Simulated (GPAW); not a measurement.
Two runs on Zn2CdS3 (ordered alloy, started on the zincblende lattice) (P3m1).

The structure was built from a prototype and need not be the compound's stable phase.

```cif
data_structure
_symmetry_space_group_name_H-M 'P 1'
_symmetry_Int_Tables_number 1
_cell_length_a 3.8319
_cell_length_b 3.8319
_cell_length_c 9.5054
_cell_angle_alpha 90.000
_cell_angle_beta 90.000
_cell_angle_gamma 120.000
_cell_volume 120.87
loop_
_atom_site_label
_atom_site_type_symbol
_atom_site_fract_x
_atom_site_fract_y
_atom_site_fract_z
_atom_site_occupancy
Zn1 Zn 0.00000 0.00000 0.99069 1
S2 S 0.66667 0.33333 0.91578 1
Zn3 Zn 0.66667 0.33333 0.67481 1
S4 S 0.33333 0.66667 0.59911 1
Cd5 Cd 0.33333 0.66667 0.33920 1
S6 S 0.00000 0.00000 0.23041 1
```

The structure was relaxed with LDA. The structure type comes from a generator and need not be one that this composition takes. The runs that relaxed it are not among those shown.

The first (GPAW, G0W0 on LDA, PAW, 3×3×2 mesh, 189 bands, screening to 78 eV, Godby-Needs plasmon pole) moved the gap on the mesh from 1.41 eV to 2.65 eV.

Q: What gap does the second give (GPAW, one-shot HSE06 on LDA, PAW, 3×3×2 mesh, static)?

2.81 eV, that is +0.16 eV from the first. A hybrid holds a fixed share of exchange, and no screening is computed.

The 3×3×2 mesh is coarse for this cell, which bears on the long-range parts of exchange and screening.

Wall times in the study that this comes from, which may hold more runs than are used here (GPAW, Zn2CdS3, 6 atoms, cutoff 600 eV), all on 4 MPI ranks of Arm Neoverse V1, shared host:

| run | level | k-mesh | bands | screening cutoff | frequencies | wall time |
| --- | --- | --- | --- | --- | --- | --- |
| SCF | LDA | 6×6×4 | – | – | – | 2.4 min |
| states at fixed density | LDA | 3×3×2 | 416 | – | – | 2.8 min |
| G0W0 | LDA | 3×3×2 | 189 | 78 eV | plasmon pole | 56 s |
| hybrid levels | HSE06 on LDA | 3×3×2 | – | – | – | 3.9 s |

Each time is that of one step. Some steps read the files of earlier runs, which need not all be listed here.

[Paths, hosts, dates, memory and timing lines, banners, echoed tables and standing remarks are left out of the program output.]

[Logs are printed without paths, hosts, clocks, repeated set-up lines and the standing remarks that a program may print on its own settings, such as how far it seeks lower states.]

[Runs of the session that timed out or met a known fault of the program may be left out.]

[Hosts, paths, dates, database ids (printed as entryN), source tags and the programs' standing remarks are cut or masked in the printed files.]
